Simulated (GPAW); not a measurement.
# Calculated records

```
! title: 1T-PdTe2 monolayer: simulated STM images
! method: GPAW, PAW setups; slab in vacuum (and 1 further level or step)
! program: GPAW 26.7.0
! settings of one run: mode pw, cutoff 400 eV, PBE, k mesh (9, 9), fermi-dirac smearing, smearing width 0.05 eV, nbands 160, dipole on, probe 5.8 Å, height 4 Å, vac 8 Å, STM (-1.5, 2) V
! cost: 3 runs, 8.1 min in all on 1 thread of Arm Neoverse V2, shared host (the runs of this entry)
! notes: The layer’s cell and atoms come from the relaxation; spin-orbit coupling and temperature are left out.
! work function, both faces: 4.53 eV
! dipole along the normal: -2.4e-4 e Å, near the numerical noise
! corrugation at -1.5 V: 0.288 Å
! corrugation at 2 V: 0.326 Å
CELL_PARAMETERS angstrom
4.01765 0.00000 0.00000
-2.00882 3.47938 0.00000
0.00000 0.00000 18.76070
ATOMIC_POSITIONS crystal
Te 0.66667 0.33333 0.42642
Pd 0.00000 0.00000 0.50000
Te 0.33333 0.66667 0.57358
```

[Logs are printed without paths, hosts, clocks, repeated set-up lines and the standing remarks that a program may print on its own settings, such as how far it seeks lower states.]

[Hosts, paths, dates, database ids (printed as entryN), source tags and the programs' standing remarks are cut or masked in the printed files.]
